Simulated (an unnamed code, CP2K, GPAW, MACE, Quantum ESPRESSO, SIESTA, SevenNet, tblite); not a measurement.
## Random packing of Ge3N4 (70 atoms) in Quantum ESPRESSO

Wanted: Quantum ESPRESSO inputs and outputs for random packing of Ge3N4 (70 atoms), checked against a plane-wave reference.

Main program and level: Quantum ESPRESSO 7.5; the method is named at each step.

## Step 1: The structure

The cell holds 70 atoms: 30 Ge and 40 N. Its edges and angles: a = 9.946 Å, b = 9.946 Å, c = 9.946 Å, α = 90.0°, β = 90.0°, γ = 90.0°. 70 atoms (30 Ge, 40 N) packed at random in a cube at 4.62 g/cm³ and pushed apart as soft spheres, cations and anions kept from their own kind; a start for melting by ab initio MD, not an equilibrated structure. Then every atom was moved at random, 0.02 Å r.m.s. a Cartesian component.

The yardstick, on the same geometry:

- method: Kohn-Sham DFT, PBE, PAW, plane waves (unnamed code); cutoff 420 eV, Γ point, fermi-dirac smearing of 0.05 eV; PAW set soft_2
- r.m.s. force component: 1.148 eV/Å
- longest force: 3.763 eV/Å
- pressure: -5.514 GPa
- SCF cycles: 13
- time: 11 s on 4 threads of Intel Xeon Platinum 8375C at 2.90GHz (Ice Lake), shared host
- CPU time: 36 s

## Step 2: PBE, sssp-1.3.0-efficiency, 60/480 Ry

Method: Kohn-Sham DFT, PBE, SSSP efficiency 1.3.0 pseudopotentials, plane waves.

The input, pw.in:

```
&control
  calculation = 'scf'
  pseudo_dir = './pseudo'
  outdir = './tmp'
  disk_io = 'none'
  tprnfor = .true.
  tstress = .true.
/
&system
  ibrav = 0
  nat = 70
  ntyp = 2
  ecutwfc = 60
  ecutrho = 480
  nosym = .true.
  occupations = 'smearing'
  smearing = 'fd'
  degauss = 0.003675
/
&electrons
  conv_thr = 3.5e-07
  electron_maxstep = 100
  mixing_beta = 0.4
  mixing_mode = 'plain'
  diagonalization = 'david'
/
ATOMIC_SPECIES
Ge 72.630 Ge.upf
N 14.007 N.upf
CELL_PARAMETERS angstrom
9.94600 0.00000 0.00000
0.00000 9.94600 0.00000
0.00000 0.00000 9.94600
ATOMIC_POSITIONS crystal
Ge 0.42489 0.01424 0.64456
Ge 0.24427 0.56144 0.90004
Ge 0.43979 0.86039 0.31437
Ge 0.28480 0.29312 0.84952
Ge 0.01692 0.07388 0.83372
Ge 0.84133 0.09992 0.04880
Ge 0.74864 0.20700 0.48297
Ge 0.92639 0.40541 0.22805
Ge 0.68894 0.75082 0.46255
Ge 0.18097 0.34450 0.60456
Ge 0.63138 0.58321 0.81266
Ge 0.85893 0.63089 0.63518
Ge 0.87403 0.93005 0.30083
Ge 0.12853 0.64560 0.15968
Ge 0.91534 0.27409 0.68154
Ge 0.76230 0.47639 0.03097
Ge 0.64800 0.15116 0.22631
Ge 0.57556 0.40555 0.54868
Ge 0.15644 0.09593 0.13949
Ge 0.75836 0.79073 0.07560
Ge 0.39364 0.75727 0.78941
Ge 0.66369 0.14704 0.84873
Ge 0.64219 0.87349 0.73315
Ge 0.44929 0.58794 0.08914
Ge 0.38004 0.35637 0.24272
Ge 0.20083 0.85727 0.62591
Ge 0.27063 0.00351 0.89887
Ge 0.00269 0.19479 0.38674
Ge 0.45471 0.59048 0.36768
Ge 0.49302 0.85649 0.04788
N 0.36100 0.97114 0.18962
N 0.87031 0.10542 0.23255
N 0.73305 0.74881 0.83091
N 0.26791 0.69412 0.27998
N 0.93805 0.73876 0.95647
N 0.25878 0.10648 0.48780
N 0.15230 0.85603 0.86259
N 0.14921 0.96981 0.32675
N 0.82064 0.98974 0.72446
N 0.39046 0.40784 0.50907
N 0.22790 0.28018 0.32828
N 0.48813 0.16051 0.90588
N 0.95470 0.05775 0.52347
N 0.58581 0.40464 0.14234
N 0.62952 0.25075 0.67086
N 0.01516 0.82177 0.63580
N 0.40626 0.52249 0.80320
N 0.74066 0.38014 0.84082
N 0.82516 0.66560 0.20315
N 0.61953 0.63925 0.01989
N 0.35600 0.27397 0.07665
N 0.43304 0.93796 0.83958
N 0.72466 0.94411 0.48084
N 0.24004 0.14897 0.72535
N 0.31543 0.74361 0.04535
N 0.77230 0.94238 0.96491
[... 10 atom lines left out ...]
N 0.76738 0.30153 0.31353
N 0.15261 0.54799 0.67004
N 0.03434 0.21511 0.02536
N 0.64156 0.96651 0.25171
K_POINTS gamma
```

The run is started by

```bash
> OMP_NUM_THREADS=1 mpirun -np 4 pw.x -in pw.in > output.txt
```

The program printed:

```text
Program PWSCF
     gamma-point specific algorithms are used
     one sub-group per band group will be used
     scalapack distributed-memory algorithm (size of sub-group:  2*  2 procs)
     Parallelization info
     sticks:   dense  smooth     PW     G-vecs:    dense   smooth      PW
     Min        3376    1689    419               294876   104285   13005
     Max        3378    1692    422               294882   104292   13010
     Sum       13509    6761   1685              1179519   417149   52035
     bravais-lattice index     =            0
     lattice parameter (alat)  =      18.7952  a.u.
     unit-cell volume          =    6639.6008 (a.u.)^3
     number of atoms/cell      =           70
     number of atomic types    =            2
     number of electrons       =       620.00
     number of Kohn-Sham states=          372
     kinetic-energy cutoff     =      60.0000  Ry
     charge density cutoff     =     480.0000  Ry
     scf convergence threshold =      3.5E-07
     mixing beta               =       0.4000
     number of iterations used =            8  plain     mixing
     Exchange-correlation= PBE
                           (   1   4   3   4   0   0   0)
     crystal axes: (cart. coord. in units of alat)
               a(1) = (   1.000000   0.000000   0.000000 )
               a(2) = (   0.000000   1.000000   0.000000 )
               a(3) = (   0.000000   0.000000   1.000000 )
     reciprocal axes: (cart. coord. in units 2 pi/alat)
               b(1) = (  1.000000  0.000000  0.000000 )
               b(2) = (  0.000000  1.000000  0.000000 )
               b(3) = (  0.000000  0.000000  1.000000 )
     PseudoPot. # 1 for Ge:
     Pseudo is Ultrasoft + core correction, Zval = 14.0
     PseudoPot. # 2 for N :
     Pseudo is Ultrasoft + core correction, Zval =  5.0
     atomic species   valence    mass     pseudopotential
     Ge               14.00    72.63000     Ge( 1.00)
     N                 5.00    14.00700     N ( 1.00)
     No symmetry found
   Cartesian axes
     number of k points=     1  Fermi-Dirac smearing, width (Ry)=  0.0037
                       cart. coord. in units 2pi/alat
        k(    1) = (   0.0000000   0.0000000   0.0000000), wk =   2.0000000
     Dense  grid:   589760 G-vectors     FFT dimensions: ( 135, 135, 135)
     Smooth grid:   208575 G-vectors     FFT dimensions: (  96,  96,  96)
     Initial potential from superposition of free atoms
     starting charge     619.9735, renormalised to     620.0000
     Starting wfcs are  430 randomized atomic wfcs
     Self-consistent Calculation
     iteration #  1     ecut=    60.00 Ry     beta= 0.40
     total energy              =   -7201.07444020 Ry
     estimated scf accuracy    <      18.01804269 Ry
     iteration #  2     ecut=    60.00 Ry     beta= 0.40
     total energy              =   -7197.73630537 Ry
     estimated scf accuracy    <     106.49263352 Ry
     iteration #  3     ecut=    60.00 Ry     beta= 0.40
     total energy              =   -7204.33579867 Ry
     estimated scf accuracy    <      55.30916566 Ry
     iteration #  4     ecut=    60.00 Ry     beta= 0.40
     total energy              =   -7207.23260140 Ry
     estimated scf accuracy    <      14.14392875 Ry
     iteration #  5     ecut=    60.00 Ry     beta= 0.40
     total energy              =   -7207.83526386 Ry
     estimated scf accuracy    <       4.63581119 Ry
     iteration #  6     ecut=    60.00 Ry     beta= 0.40
     total energy              =   -7208.05463134 Ry
     estimated scf accuracy    <       2.74374998 Ry
[...]
total energy              =   -7208.16714496 Ry
[...]
iteration # 43     ecut=    60.00 Ry     beta= 0.40
     total energy              =   -7208.16714501 Ry
     estimated scf accuracy    <       0.00000152 Ry
     iteration # 44     ecut=    60.00 Ry     beta= 0.40
     total energy              =   -7208.16714506 Ry
     estimated scf accuracy    <       0.00000050 Ry
     iteration # 45     ecut=    60.00 Ry     beta= 0.40
     End of self-consistent calculation
          k = 0.0000 0.0000 0.0000 ( 26018 PWs)   bands (ev):
   -17.5695 -17.5659 -17.5449 -17.5338 -17.5329 -17.5183 -17.5032 -17.4977
   -17.4847 -17.4810 -17.4787 -17.4774 -17.4704 -17.4664 -17.4527 -17.4453
   -17.4434 -17.4357 -17.4278 -17.4245 -17.4198 -17.4154 -17.4129 -17.4100
   -17.4081 -17.4021 -17.4006 -17.3904 -17.3852 -17.3807 -17.3757 -17.3695
   -17.3622 -17.3590 -17.3524 -17.3503 -17.3448 -17.3411 -17.3396 -17.3365
   -17.3361 -17.3327 -17.3267 -17.3232 -17.3180 -17.3154 -17.3129 -17.3056
[...]
9.5718   9.7387   9.7847  10.0129  10.1143  10.2338  10.3118  10.5027
    10.5824  10.6507  10.8305  10.9139  11.0177  11.0649  11.0745  11.1644
    11.2431  11.3519  11.4078  11.5100  11.5722  11.7237  11.8927  11.9537
    12.0055  12.1733  12.2194  12.3211
     the Fermi energy is     7.4868 ev
!    total energy              =   -7208.16714484 Ry
     estimated scf accuracy    <       0.00000031 Ry
     smearing contrib. (-TS)   =      -0.02704720 Ry
     internal energy E=F+TS    =   -7208.14009765 Ry
     The total energy is F=E-TS. E is the sum of the following terms:
     one-electron contribution =   -4372.80211873 Ry
     hartree contribution      =    2693.63705099 Ry
     xc contribution           =   -1955.88114036 Ry
     ewald contribution        =   -3573.09388955 Ry
     convergence has been achieved in  45 iterations
     Forces acting on atoms (cartesian axes, Ry/au):
     atom    1 type  1   force =    -0.02121474    0.07971773   -0.08526461
     atom    2 type  1   force =    -0.07183019   -0.02875956   -0.02468732
     atom    3 type  1   force =    -0.00308169    0.03124874    0.03990735
     atom    4 type  1   force =     0.06744645   -0.00664392    0.07951138
     atom    5 type  1   force =    -0.00641620   -0.03412431   -0.02997854
     atom    6 type  1   force =     0.02089680    0.04623608   -0.04927439
[...]
atom   68 type  2   force =     0.02594444   -0.03086953   -0.02950558
     atom   69 type  2   force =    -0.04701579   -0.04378822   -0.04431264
     atom   70 type  2   force =     0.03357150   -0.11079068    0.01125595
     Total force =     0.645461     Total SCF correction =     0.002553
     Computing stress (Cartesian axis) and pressure
          total   stress  (Ry/bohr**3)                   (kbar)     P=      -57.91
  -0.00046210  -0.00006290   0.00003456          -67.98       -9.25        5.08
  -0.00006290  -0.00042188  -0.00003665           -9.25      -62.06       -5.39
   0.00003456  -0.00003665  -0.00029701            5.08       -5.39      -43.69
     Message from routine punch:
     Nothing written, as per user request (disk_io='none')
```

Banners, paths, timers and routine set-up lines are dropped from the logs unmarked, and long logs keep their key lines alone; longer cuts are marked.

Against the reference:

| Quantity | Value |
| --- | --- |
| r.m.s. force component | 1.145 eV/Å |
| r.m.s. difference of force components | 9.072 meV/Å |
| longest difference of force vectors | 37.29 meV/Å |
| force difference over r.m.s. force | 0.7901 % |
| slope of forces against the reference's | 0.9973 |
| correlation of force components | 1 |
| pressure | -5.791 GPa |
| pressure difference | -0.2775 GPa |

Length of the force difference by element (eV/Å):

```tsv
element	atoms	mean	most
Ge	30	0.017	0.037
N	40	0.011	0.032
```

The surroundings of Ge26, picked at random, nearest first, numbered as they follow in the input and with coordinates relative to it.

```tsv
atom	x	y	z	distance (Å)	Fx	Fy	Fz (eV/Å)
Ge26	0.00	0.00	0.00	0.00	-0.99	-1.66	-0.55
N46	-1.85	-0.35	0.10	1.88	0.23	-0.36	-0.52
N62	1.10	-1.70	-1.08	2.29	-0.28	1.17	-0.04
N37	-0.48	-0.01	2.35	2.40	0.05	1.10	-1.26
N58	2.30	0.37	-1.30	2.66	-0.67	-0.85	-0.10
Ge21	1.92	-0.99	1.63	2.70	-1.42	-2.42	-1.65
Ge1	2.23	1.56	0.19	2.73	-0.55	2.05	-2.19
N36	0.58	2.48	-1.37	2.89	-0.82	-0.58	-1.04
N54	0.39	2.90	0.99	3.09	-0.19	0.12	1.63
N68	-0.48	-3.08	0.44	3.14	0.67	-0.79	-0.76
Ge27	0.69	1.45	2.71	3.16	-1.35	0.81	0.94
N38	-0.51	1.12	-2.98	3.22	-0.16	2.00	-0.12
N52	2.31	0.80	2.13	3.24	1.87	0.06	0.82
N43	-2.45	1.99	-1.02	3.32	-0.32	1.63	-0.91
```

Forces lie 0.79 % from the reference's.

## Step 3: What came out

| Quantity | Value |
| --- | --- |
| force difference from the reference | QE PBE, sssp-1.3.0-efficiency, 60/480 Ry, 0.79 % |

**Reading.** PBE on plane waves or a grid with other potentials, cutoffs or grids differs from the reference by 0.79 % (QE PBE, sssp-1.3.0-efficiency, 60/480 Ry) of the r.m.s. force; this holds the reference's own error, so differences of a few per cent don't tell which side is nearer the exact PBE result (QE's 60 Ry are 816 eV, against the reference's 420 eV). The reference's pressure of -5.5 GPa belongs to a cell and atoms that aren't relaxed at this level. The electronic-structure runs sample only Γ, in a cell whose shortest periodic width is 10 Å, which is coarse for a cell with partly filled levels.

[Also dropped from logs without a mark: logging warnings of Python, and SIESTA's first energy breakdown and zero terms.]

[Logs are printed without paths, hosts, clocks, repeated set-up lines and the standing remarks that a program may print on its own settings, such as how far it seeks lower states.]

[Hosts, paths, dates, database ids (printed as entryN), source tags and the programs' standing remarks are cut or masked in the printed files.]
